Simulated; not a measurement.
## SrTiSe3 (built on the sites of a database entry of CaTiO3), mode at q = (-0.5, -0.5, -0.5) of 81.5i cm⁻¹, pattern of space group no. 74: energy from the parent against largest atomic shift, fitted and tested on a withheld row

System: SrTiSe3 (built on the sites of a database entry of CaTiO3), mode at q = (-0.5, -0.5, -0.5) of 81.5i cm⁻¹, pattern of space group no. 74, 2 Sr, 2 Ti and 6 Se in the cell. Cell as run: a = 6.929, b = 6.929, c = 6.929 Å, angles 90.0, 60.0, 60.0°, 10 atoms. From the study “SrTiSe3 (built on the sites of a database entry of CaTiO3): a soft mode frozen in”.

Method: DFT LDA, scalar-relativistic, plane waves, PAW. Settings shared by all rows: cutoff 420 eV, 6×6×6 k-mesh, Methfessel-Paxton occupations, smearing width 0.15 eV. Each path keeps the symmetry of its pattern, so a lower phase may lie along a pattern not tried. A phonon run warned that its eigensolver left some bands unconverged in a pass. The starting cell was built on a prototype and not taken from a measurement, so the phase need not exist.

Results; the value marked ? is withheld:

```csv
largest atomic shift (Å),energy from the parent (meV/atom)
0,0.00
0.04,-0.67
0.08,-2.67
0.14,-8.06
0.22,-19.14
0.32,-37.13
0.45,?
0.6,-70.58
```

**Question.** What energy from the parent should the row at largest atomic shift = 0.45 Å hold? Fit a suitable law to the other rows.

**Law.** Measured from the parent, where it is zero, the energy is expanded in even powers of the amplitude, as for a mode whose two signs are alike. In symbols, E = c2 u² + c4 u⁴ + c6 u⁶, with energy from the parent in meV/atom.

**Fit.** Least squares on 6 rows gives c2 = -423.511, c4 = 579.697 and c6 = 144.791.

```csv
largest atomic shift (Å),computed,fit,computed − fit
0.04,-0.67,-0.676,0.006
0.08,-2.67,-2.687,0.017
0.14,-8.06,-8.077,0.017
0.22,-19.14,-19.124,-0.016
0.32,-37.13,-37.133,0.003
0.6,-70.58,-70.580,0.000
```

The quadratic term is negative, so the parent is unstable along this mode; the fit's minimum lies at u = 0.571 Å, 71.4 meV/atom down.

**Prediction.** At largest atomic shift = 0.45 Å the law predicts -60.787 meV/atom. The computed value is -59.64 meV/atom, 1.147 above the prediction (1.9 % of it). The row lies between fitted rows, so this is an interpolation. The miss is 94 times the rms residual of the fit, 0.012.

So the prediction fails: the law follows the fitted rows but not this one.

Measured cost of this study's runs, whether or not they are used above (LDA, SrTiSe3, cutoff 420 eV), all on 8 threads of Arm Neoverse V2, shared host:

| run | atoms | k-mesh | q-mesh | runs | wall time |
| --- | --- | --- | --- | --- | --- |
| SCF | 5 | 4×4×4 | – | 1 | 1 s |
| cell relaxation | 5 | 4×4×4 | – | 1 | 3.1 s |
| cell relaxation | 5 | 6×6×6 | – | 2 | 1.9 to 3.7 s each |
| SCF | 5 | 6×6×6 | – | 1 | 0.96 s |
| DFPT phonons | 5 | 6×6×6 | – | 1 | 21 s |
| DFPT phonons | 5 | 6×6×6 | 2×2×2 | 1 | 97 s |
| SCF | 10 | 6×6×6 | – | 26 | 2.5 to 24 s each |
| cell relaxation | 10 | 6×6×6 | – | 2 | 29 to 39 s each |

[Logs are printed without paths, hosts, clocks, repeated set-up lines and the standing remarks that a program may print on its own settings, such as how far it seeks lower states.]

[Hosts, paths, dates, database ids (printed as entryN), source tags and the programs' standing remarks are cut or masked in the printed files.]
